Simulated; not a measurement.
# The 1T-HfS2 bilayer (AA) between two gates, part 2 of 3

Aim: charge, voltage and capacitance of the 1T-HfS2 bilayer (AA) in a field-effect set-up.

Plane-wave DFT, PBE-D3(BJ), built-in PAW.

So far. Step 2 (Relaxation): The lattice constant a goes from 3.640 to 3.612 Å.

### Step 3. Gated layer, added electrons 0

The slab is cut off from its images along the normal. A charged sheet stands for each gate, the layer takes the opposite charge, and a barrier ahead of the sheet keeps electrons from leaking to it. The uncharged case sets the zero; a dense mesh is needed because few carriers fill a small part of the zone.

The cell differs from the one that the last finished run ended in (c 49.824 → 48.109 Å).

input.yaml

```yaml
crystal:
  lattice:
    - [3.6117833214, 0.0, 0.0]
    - [-1.8058916607, 3.1278961093, 0.0]
    - [0.0, 0.0, 48.1093453701]
  atoms:
    - { symbol: S, position: [0.6666666667, 0.3333333333, 0.4094838508] }
    - { symbol: Hf, position: [0.0, 0.0, 0.4397903415] }
    - { symbol: S, position: [0.3333333333, 0.6666666667, 0.4700326673] }
    - { symbol: S, position: [0.6666666667, 0.3333333333, 0.5299673327] }
    - { symbol: Hf, position: [0.0, 0.0, 0.5602096585] }
    - { symbol: S, position: [0.3333333333, 0.6666666667, 0.5905161492] }
  periodic: [true, true, false]
  symmetry: { detect: true }
kpoints:
  mp_grid: { grid: [36, 36, 1] }
  band_path:
    path: [[0, 0, 0], [0.5, 0, 0], [0.33333333, 0.33333333, 0], [0, 0, 0]]
    npoints: 16
hamiltonian:
  xc: pbe
  dispersion: d3bj
scf:
  occupations: { method: fermi_dirac, width: 0.05 }
  convergence: { dr2_threshold: 1.0e-10 }
output:
  forces: true
  eigenvalues: true
  dos: { projected: true, e_range: [-3, 3], de: 0.01 }
  write_potential: true
  write_density: true
  volumetric_format: npy
  elf: true
external_charges:
  - { charge: 0, barrier: 10, axis: 3, height: 30.909, sigma: 0.25 }
  - { charge: 0, barrier: 10, axis: 3, height: 17.2, sigma: 0.25 }
```

Run with:

```
> dft run input.yaml --threads 4 --pin off --max-ram 6144MiB --backend cpu --events-out ev --progress --plain --runs-dir out
```

Numbers of over 12 decimals in the logs are rounded to 6 here.

Log:

```text
[...]
Crystal: 6 atoms, lattice volume = 543.505 Å³
Basis set: ecut = 420 eV, 10481 PW (Γ), exchange–correlation on 50×50×648 points (8 copies of the dense FFT grid, shifted against one another)
Bands: 46, of which v1, the nominal top of the filled ones, is band 38 counted from 1 (37 counted from 0)
Symmetry: 6 space group operations
k-points: 127 of 1296 (time reversal used)
[...]
SCF iter   1: F=—  HF=-35061.974483 eV  |F-HF|=—  |Δ(HF+E_count)|=         —  Δρ=8.19e-4  dr2=5.71e-3  ethr=1.77e-3  ⟨swp⟩=14.6  Hψ=41198  notcnv=0  defer=73
[...]
SCF iter  14: F=-35061.976518 eV  HF=-35061.976518 eV  |F-HF|=2.69e-10  |Δ(HF+E_count)|=  1.46e-11  Δρ=1.84e-8  dr2=7.99e-12  ethr=1.00e-12  ⟨swp⟩=8.2  Hψ=34688  notcnv=0
SCF 1 converged in 14 iterations: F = -35061.976518 eV  dr2 = 7.99e-12
[...]
NSCF: frozen V_eff on 49 k-points
WARN: The output density's exchange-correlation potential varies sharply where the density is thin. Do not read a vacuum level from v_tot or v_xc, or from such a field of the output density. On a cell that repeats whose density bears no net charge and no dipole along the vacuum's axis use v_es (v_loc + v_h of the components); under efield.dipole_correction with no amplitude use v_es + v_field, which holds any externa [...]
SCF converged after 14 iterations
Free energy (F): -35061.976518 eV
[...]
Internal energy: -35061.976517 eV  (E = F + TS)
E sigma→0 (E₀):  -35061.976517 eV
Entropy (-TS):   -0.000001 eV (-0.000 meV/atom)
Fermi energy:    -5.616111 eV
[...]
--- Forces (eV/Å), atoms and charges each counted from 1 ---
  atom   1  S      0.00000000     0.00000000     0.08419819
  atom   2  Hf    -0.00000000    -0.00000000     0.00878467
  atom   3  S     -0.00000000    -0.00000000     0.00185074
  atom   4  S      0.00000000     0.00000000    -0.00185261
  atom   5  Hf     0.00000000     0.00000000    -0.00879236
  atom   6  S     -0.00000000    -0.00000000    -0.08429198
  external charge   1     0.00000000     0.00000000     0.09223363
  external charge   2     0.00000000     0.00000000    -0.09213036
  max |Σ_I F_I| component, the external charges' with the atoms': 9.13e-8 eV/Å
--- Band table (eV; the first three rows and the last of 127) ---
  k-point 0: bands = [... 34 lower, -6.2381, -6.2381, -6.1536, -6.1536, -4.1358, -4.1358, -4.1088, -4.1088, ... 4 higher]
  k-point 1: bands = [... 34 lower, -6.2994, -6.2651, -6.2194, -6.1782, -4.1263, -4.1046, -4.0976, -4.0766, ... 4 higher]
  k-point 2: bands = [... 34 lower, -6.4323, -6.3902, -6.3399, -6.2473, -4.1120, -4.0799, -4.0158, -3.9865, ... 4 higher]
  k-point 126: bands = [... 34 lower, -8.1909, -7.9975, -7.9975, -7.8676, -3.4045, -3.2972, -2.6805, -2.6805, ... 4 higher]
```

The job ended after 5.2 min (4 threads of Arm Neoverse N1, shared host; peak memory 2.4 GiB; 21 min of CPU time).

Numbers from this step:

| Item | Value |
| --- | --- |
| gap along the path | 1.129 eV |
| smallest direct gap along the path | 2.008 eV |
| gap, the smaller of path and mesh | 1.129 eV |
| potential beyond the upper barrier and gate, less the barrier, from the Fermi level | 5.616 eV |

Running mean over a fixed 2.5 Å (it still follows the layers) of the planar mean; beyond a gate it holds the 10 eV model barrier. The electron's electrostatic potential energy less the Fermi level by z:

| z (Å) | electron's electrostatic potential energy less the Fermi level (eV) |
| --- | --- |
| 4 | 15.6 |
| 5 | 15.6 |
| 6 | 15.6 |
| 7 | 15.6 |
| 8 | 15.6 |
| 9 | 15.6 |
| 10 | 15.6 |
| 11 | 15.6 |
| 12 | 15.6 |
| 13 | 15.6 |
| 14 | 15.6 |
| 15 | 15.6 |
| 16 | 15.1 |
| 17 | 11.4 |
| 18 | 6.29 |
| 19 | 0.112 |
| 20 | -5.42 |
| 21 | -7.97 |
| 22 | -6.98 |
| 23 | -1.55 |
| 24 | 1.33 |
| 25 | -1.04 |
| 26 | -6.53 |
| 27 | -8.00 |
| 28 | -6.01 |
| 29 | -0.413 |
| 30 | 5.51 |
| 31 | 10.9 |
| 32 | 14.8 |
| 33 | 15.6 |
| 34 | 15.6 |
| 35 | 15.6 |
| 36 | 15.6 |
| 37 | 15.6 |
| 38 | 15.6 |
| 39 | 15.6 |
| 40 | 15.6 |
| 41 | 15.6 |
| 42 | 15.6 |
| 43 | 15.6 |
| 44 | 15.6 |

The density of states has structure finer than the step of the table below, so its rows give means over 0.2 eV, whole bins alone (the curve runs from -3 to 2.59 eV). Peaks (eV: height): -2.95: 22.1, -2.71: 12.8, -2.46: 9.02, -2.08: 7.70, -1.60: 11.1, -1.23: 7.47, -0.77: 7.77.

Density of states against energy, zero at the Fermi level of the run, which the smearing sets inside the gap; means over each step:

| energy (eV) | density of states (states/eV a cell) |
| --- | --- |
| -2.8 | 9.13 |
| -2.6 | 5.95 |
| -2.4 | 4.22 |
| -2.2 | 4.32 |
| -2.0 | 5.44 |
| -1.8 | 6.14 |
| -1.6 | 6.79 |
| -1.4 | 4.40 |
| -1.2 | 3.87 |
| -1.0 | 2.09 |
| -0.8 | 2.72 |
| -0.6 | 0.371 |
| -0.4 | 0 |
| -0.2 | 0 |
| 0.0 | 0 |
| 0.2 | 0 |
| 0.4 | 0 |
| 0.6 | 0.639 |
| 0.8 | 2.16 |
| 1.0 | 2.35 |
| 1.2 | 2.63 |
| 1.4 | 3.24 |
| 1.6 | 4.48 |
| 1.8 | 3.25 |
| 2.0 | 2.96 |
| 2.2 | 2.82 |
| 2.4 | 2.58 |

Projected DOS per atom over height of the atomic layer and energy from the Fermi level. Layers: S Hf S S Hf S from below.

Ten even steps from '_' (0.00 states/eV) to '@' (1.91 states/eV), each cell a mean:
```
__==____==__
__++____++__
__++____++__
__##____##__
__##____##__
__++____++__
__==____==__
__::____::__
____________
____________
____________
____________
____________
--__----__--
::__----__::
++__++++__++
##..####..##
**..****..**
**..++++..**
--..====..--
##--****--##
@@##@@@@##@@
```
Columns: height of the atomic layer (Å) from 19.7 to 28.4 (not evenly spaced); rows upwards: energy from the Fermi level (eV) from -2.98 to 2.57.

Electronic bands along the path, in eV, zero at the Fermi level of the run, which the smearing sets inside the gap:

| point | band 35 | band 36 | band 37 | band 38 | band 39 | band 40 | band 41 | band 42 |
| --- | --- | --- | --- | --- | --- | --- | --- | --- |
| Γ | -0.62 | -0.62 | -0.54 | -0.54 | 1.48 | 1.48 | 1.51 | 1.51 |
| halfway | -1.54 | -1.42 | -1.32 | -0.96 | 1.05 | 1.09 | 2.77 | 2.81 |
| M | -2.18 | -1.71 | -1.60 | -1.55 | 0.59 | 0.67 | 3.62 | 3.63 |
| halfway | -2.64 | -2.40 | -2.09 | -1.82 | 1.42 | 1.57 | 3.35 | 3.38 |
| K | -2.57 | -2.38 | -2.38 | -2.25 | 2.21 | 2.32 | 2.94 | 2.94 |
| halfway | -2.18 | -2.15 | -1.25 | -1.12 | 1.75 | 1.87 | 2.01 | 2.19 |
| Γ | -0.62 | -0.62 | -0.54 | -0.54 | 1.48 | 1.48 | 1.51 | 1.51 |

Force by atom:

| atom | x (eV/Å) | y (eV/Å) | z (eV/Å) | size |
| --- | --- | --- | --- | --- |
| S1 | 0.0000 | 0.0000 | 0.0842 | 0.0842 |
| Hf2 | 0.0000 | 0.0000 | 0.0088 | 0.0088 |
| S3 | 0.0000 | 0.0000 | 0.0019 | 0.0019 |
| S4 | 0.0000 | 0.0000 | -0.0019 | 0.0019 |
| Hf5 | 0.0000 | 0.0000 | -0.0088 | 0.0088 |
| S6 | 0.0000 | 0.0000 | -0.0843 | 0.0843 |

Electrostatic potential energy in the ca plane at fractional y = 0.000, with atoms of Hf within 0.2 Å of it. With pseudopotentials it is smooth inside the atoms' cores, unlike the true potential.

Ten even steps from '0' (-46 eV) to '9' (10 eV), each cell a mean:
```
99999999999999888877751000157778887765100025
99999999999999888877764111467778887776411246
99999999999999888877776555677778887777655567
99999999999999888777777777776777877767777777
99999999999999888777677777776777877767777777
99999999999999888877776666677778887777666667
99999999999999888877765434567778887776533456
99999999999999888877752000367778887775200036
99999999999999888877650000157778887764000015
```
Columns run along c (16.0 Å, from fractional 0.26 to 0.59 of the cell; values clipped at the 3rd and 97th percentile), rows up along a (3.6 Å). Atoms in or near the plane, at fractional coordinates: Hf at (0.44, 0.00), Hf at (0.56, 0.00).

Valence density in the ca plane at fractional y = 0.000, with atoms of Hf within 0.2 Å of it. It is the smooth field of the valence electrons, not physical close to the nuclei.

Values in e/Å³, 5 rows by 16 columns, each cell a mean:
```
 0  0  0  0  0  0  0  0  8  5  0  0  0  0 11  3
 0  0  0  0  0  0  0  0  0  0  0  0  0  0  0  0
 0  0  0  0  0  0  0  0  0  0  0  0  0  0  0  0
 0  0  0  0  0  0  0  0  1  1  0  0  0  0  1  0
 0  0  0  0  0  0  0  0 13  8  0  0  0  0 16  4
```
Columns run along c (16.0 Å, from fractional 0.26 to 0.59 of the cell), rows up along a (3.6 Å). Atoms in or near the plane, at fractional coordinates: Hf at (0.44, 0.00), Hf at (0.56, 0.00).

ELF in the ca plane at fractional y = 0.000, with atoms of Hf within 0.2 Å of it. It is the smooth field of the valence electrons, not physical close to the nuclei.

Ten even steps from '0' (0.00) to '9' (0.83), each cell a mean:
```
00000000000000000001017999610100000101799961
00000000000000000123323676323320002332377632
00000000000000001467863111368751015776311236
00000000000000013689986313689972027998631368
00000000000000014789997424799972037999732479
00000000000000013578985212589862026898521258
00000000000000001246642343246531013564234324
00000000000000000012115998511110001211599841
00000000000000000000017999710000000001799971
```
Columns run along c (16.0 Å, from fractional 0.26 to 0.59 of the cell), rows up along a (3.6 Å). Atoms in or near the plane, at fractional coordinates: Hf at (0.44, 0.00), Hf at (0.56, 0.00).

The gap, the smaller of path and mesh, is 1.129 eV.

### Step 4. Gated layer, added electrons 1×10¹³ per cm²

input.yaml, the sections that differ from step 3:

```yaml
total_charge: -0.011298
kpoints:
  mp_grid: { grid: [36, 36, 1] }
output:
  forces: true
  eigenvalues: true
  write_potential: true
  write_density: true
  volumetric_format: npy
external_charges:
  - { charge: 0, barrier: 10, axis: 3, height: 30.909, sigma: 0.25 }
  - { charge: 0.005649, axis: 3, height: 32.409, sigma: 0.33 }
  - { charge: 0, barrier: 10, axis: 3, height: 17.2, sigma: 0.25 }
  - { charge: 0.005649, axis: 3, height: 15.7, sigma: 0.33 }
# crystal, hamiltonian, scf: as in step 3
```

Log:

```text
[...]
Crystal: 6 atoms, lattice volume = 543.505 Å³
Basis set: ecut = 420 eV, 10481 PW (Γ), exchange–correlation on 50×50×648 points (8 copies of the dense FFT grid, shifted against one another)
Bands: 46, of which v1, the nominal top of the filled ones, is band 38 counted from 1 (37 counted from 0)
Symmetry: 6 space group operations
k-points: 127 of 1296 (time reversal used)
[...]
SCF iter   1: F=—  HF=-35063.793980 eV  |F-HF|=—  |Δ(HF+E_count)|=         —  Δρ=2.64e-2  dr2=6.00e0  ethr=3.10e-3  ⟨swp⟩=14.5  Hψ=41483  notcnv=0  defer=50
[...]
SCF iter  14: F=-35062.033296 eV  HF=-35062.033296 eV  |F-HF|=2.90e-9  |Δ(HF+E_count)|=   2.92e-9  Δρ=1.53e-7  dr2=8.48e-11  ethr=1.00e-12  ⟨swp⟩=23.1  Hψ=63181  notcnv=0
SCF 1 converged in 14 iterations: F = -35062.033296 eV  dr2 = 8.48e-11
[...]
SCF converged after 14 iterations
Free energy (F): -35062.033296 eV
[...]
Internal energy: -35062.031034 eV  (E = F + TS)
E sigma→0 (E₀):  -35062.032165 eV
Entropy (-TS):   -0.002261 eV (-0.377 meV/atom)
Fermi energy:    -4.824012 eV
[...]
--- Forces (eV/Å), atoms and charges each counted from 1 ---
  atom   1  S      0.00000000     0.00000000     0.07003467
  atom   2  Hf     0.00000000    -0.00000000     0.02767330
  atom   3  S     -0.00000000    -0.00000000    -0.00085958
  atom   4  S      0.00000000     0.00000000     0.00085987
  atom   5  Hf    -0.00000000     0.00000000    -0.02767924
  atom   6  S     -0.00000000    -0.00000000    -0.07013359
  external charge   1     0.00000000     0.00000000     0.09434238
  external charge   2     0.00000000     0.00000000    -0.00025514
  external charge   3     0.00000000     0.00000000    -0.09423760
  external charge   4     0.00000000     0.00000000     0.00025514
  max |Σ_I F_I| component, the external charges' with the atoms': 2.12e-7 eV/Å
--- Band table (eV; the first three rows and the last of 127) ---
  k-point 0: bands = [... 34 lower, -5.9563, -5.9563, -5.8717, -5.8717, -3.8505, -3.8505, -3.8235, -3.8235, ... 4 higher]
  k-point 1: bands = [... 34 lower, -6.0177, -5.9832, -5.9375, -5.8963, -3.8411, -3.8193, -3.8123, -3.7913, ... 4 higher]
  k-point 2: bands = [... 34 lower, -6.1522, -6.1092, -6.0579, -5.9653, -3.8269, -3.7949, -3.7306, -3.7013, ... 4 higher]
  k-point 126: bands = [... 34 lower, -7.9113, -7.7176, -7.7176, -7.5863, -3.1197, -3.0123, -2.3971, -2.3971, ... 4 higher]
```

It took 4.4 min on 4 threads; peak memory 2.4 GiB.

Numbers from this step:

- energy at zero smearing: -35062.0322 eV
- potential beyond the upper barrier and gate, less the barrier, from the Fermi level: 4.824 eV

Force by atom:

| atom | x (eV/Å) | y (eV/Å) | z (eV/Å) | size |
| --- | --- | --- | --- | --- |
| S1 | 0.0000 | 0.0000 | 0.0700 | 0.0700 |
| Hf2 | 0.0000 | 0.0000 | 0.0277 | 0.0277 |
| S3 | 0.0000 | 0.0000 | -0.0009 | 0.0009 |
| S4 | 0.0000 | 0.0000 | 0.0009 | 0.0009 |
| Hf5 | 0.0000 | 0.0000 | -0.0277 | 0.0277 |
| S6 | 0.0000 | 0.0000 | -0.0701 | 0.0701 |

Against the uncharged case this takes +0.79 V.

### Step 5. Gated layer, added electrons -1×10¹³ per cm²

input.yaml, as its differences from that of step 4:

```diff
@@ -14,3 +14,3 @@
   symmetry: { detect: true }
-total_charge: -0.011298
+total_charge: 0.011298
 kpoints:
@@ -31,4 +31,4 @@
   - { charge: 0, barrier: 10, axis: 3, height: 30.909, sigma: 0.25 }
-  - { charge: 0.005649, axis: 3, height: 32.409, sigma: 0.33 }
+  - { charge: -0.005649, axis: 3, height: 32.409, sigma: 0.33 }
   - { charge: 0, barrier: 10, axis: 3, height: 17.2, sigma: 0.25 }
-  - { charge: 0.005649, axis: 3, height: 15.7, sigma: 0.33 }
+  - { charge: -0.005649, axis: 3, height: 15.7, sigma: 0.33 }
```

Log:

```text
[...]
Crystal: 6 atoms, lattice volume = 543.505 Å³
Basis set: ecut = 420 eV, 10481 PW (Γ), exchange–correlation on 50×50×648 points (8 copies of the dense FFT grid, shifted against one another)
Bands: 46, of which v1, the nominal top of the filled ones, is band 38 counted from 1 (37 counted from 0)
Symmetry: 6 space group operations
k-points: 127 of 1296 (time reversal used)
[...]
--- Band table (eV; the first three rows and the last of 127) ---
  k-point 0: bands = [... 34 lower, -6.5227, -6.5227, -6.4382, -6.4382, -4.4196, -4.4196, -4.3926, -4.3926, ... 4 higher]
  k-point 1: bands = [... 34 lower, -6.5837, -6.5497, -6.5039, -6.4628, -4.4102, -4.3884, -4.3814, -4.3604, ... 4 higher]
  k-point 2: bands = [... 34 lower, -6.7147, -6.6736, -6.6244, -6.5319, -4.3958, -4.3636, -4.2996, -4.2703, ... 4 higher]
  k-point 126: bands = [... 34 lower, -8.4717, -8.2783, -8.2783, -8.1510, -3.6877, -3.5803, -2.9632, -2.9632, ... 4 higher]
[key lines of the parts left out:]
SCF converged after 15 iterations
Free energy (F): -35061.906352 eV
Fermi energy:    -6.415490 eV
```

The job ended after 4.4 min (4 threads; peak memory 2.4 GiB).

Against the uncharged case this takes -0.80 V.

### Step 6. Gated layer, added electrons 3×10¹³ per cm²

input.yaml, as its differences from that of step 5:

```diff
@@ -14,3 +14,3 @@
   symmetry: { detect: true }
-total_charge: 0.011298
+total_charge: -0.033892
 kpoints:
@@ -31,4 +31,4 @@
   - { charge: 0, barrier: 10, axis: 3, height: 30.909, sigma: 0.25 }
-  - { charge: -0.005649, axis: 3, height: 32.409, sigma: 0.33 }
+  - { charge: 0.016946, axis: 3, height: 32.409, sigma: 0.33 }
   - { charge: 0, barrier: 10, axis: 3, height: 17.2, sigma: 0.25 }
-  - { charge: -0.005649, axis: 3, height: 15.7, sigma: 0.33 }
+  - { charge: 0.016946, axis: 3, height: 15.7, sigma: 0.33 }
```

Log:

```text
[...]
Crystal: 6 atoms, lattice volume = 543.505 Å³
Basis set: ecut = 420 eV, 10481 PW (Γ), exchange–correlation on 50×50×648 points (8 copies of the dense FFT grid, shifted against one another)
Bands: 46, of which v1, the nominal top of the filled ones, is band 38 counted from 1 (37 counted from 0)
Symmetry: 6 space group operations
k-points: 127 of 1296 (time reversal used)
[...]
--- Band table (eV; the first three rows and the last of 127) ---
  k-point 0: bands = [... 34 lower, -5.3939, -5.3939, -5.3093, -5.3093, -3.2812, -3.2812, -3.2542, -3.2542, ... 4 higher]
  k-point 1: bands = [... 34 lower, -5.4556, -5.4208, -5.3750, -5.3338, -3.2719, -3.2501, -3.2432, -3.2221, ... 4 higher]
  k-point 2: bands = [... 34 lower, -5.5935, -5.5480, -5.4953, -5.4027, -3.2580, -3.2261, -3.1615, -3.1323, ... 4 higher]
  k-point 126: bands = [... 34 lower, -7.3521, -7.1581, -7.1581, -7.0249, -2.5514, -2.4440, -1.8315, -1.8315, ... 4 higher]
[key lines of the parts left out:]
SCF converged after 12 iterations
Free energy (F): -35062.135862 eV
Fermi energy:    -4.197849 eV
```

Elapsed: 4.2 min, on 4 threads; peak memory 2.4 GiB.

Against the uncharged case this takes +1.42 V.

### Step 7. Gated layer, added electrons -3×10¹³ per cm²

input.yaml, as its differences from that of step 6:

```diff
@@ -14,3 +14,3 @@
   symmetry: { detect: true }
-total_charge: -0.033892
+total_charge: 0.033892
 kpoints:
@@ -31,4 +31,4 @@
   - { charge: 0, barrier: 10, axis: 3, height: 30.909, sigma: 0.25 }
-  - { charge: 0.016946, axis: 3, height: 32.409, sigma: 0.33 }
+  - { charge: -0.016946, axis: 3, height: 32.409, sigma: 0.33 }
   - { charge: 0, barrier: 10, axis: 3, height: 17.2, sigma: 0.25 }
-  - { charge: 0.016946, axis: 3, height: 15.7, sigma: 0.33 }
+  - { charge: -0.016946, axis: 3, height: 15.7, sigma: 0.33 }
```

Log:

```text
[...]
Crystal: 6 atoms, lattice volume = 543.505 Å³
Basis set: ecut = 420 eV, 10481 PW (Γ), exchange–correlation on 50×50×648 points (8 copies of the dense FFT grid, shifted against one another)
Bands: 46, of which v1, the nominal top of the filled ones, is band 38 counted from 1 (37 counted from 0)
Symmetry: 6 space group operations
k-points: 127 of 1296 (time reversal used)
[...]
--- Band table (eV; the first three rows and the last of 127) ---
  k-point 0: bands = [... 34 lower, -7.0920, -7.0920, -7.0075, -7.0075, -4.9875, -4.9875, -4.9605, -4.9605, ... 4 higher]
  k-point 1: bands = [... 34 lower, -7.1524, -7.1189, -7.0731, -7.0321, -4.9781, -4.9564, -4.9492, -4.9283, ... 4 higher]
  k-point 2: bands = [... 34 lower, -7.2800, -7.2402, -7.1936, -7.1011, -4.9636, -4.9313, -4.8676, -4.8382, ... 4 higher]
  k-point 126: bands = [... 34 lower, -9.0352, -8.8395, -8.8395, -8.7180, -4.2545, -4.1468, -3.5290, -3.5290, ... 4 higher]
[key lines of the parts left out:]
SCF converged after 14 iterations
Free energy (F): -35061.754838 eV
Fermi energy:    -7.053041 eV
```

It took 4.4 min on 4 threads; peak memory 2.4 GiB; 17 min of CPU time.

Against the uncharged case this takes -1.44 V.

[end of part 2 of 3]

[Logs are printed without paths, hosts, clocks, repeated set-up lines and the standing remarks that a program may print on its own settings, such as how far it seeks lower states.]

[Hosts, paths, dates, database ids (printed as entryN), source tags and the programs' standing remarks are cut or masked in the printed files.]

[Maps of the electrostatic potential energy from the program leave out the sawtooth potential of an applied field or a dipole correction, so their vacuum need not be flat; planar profiles and work functions include it.]
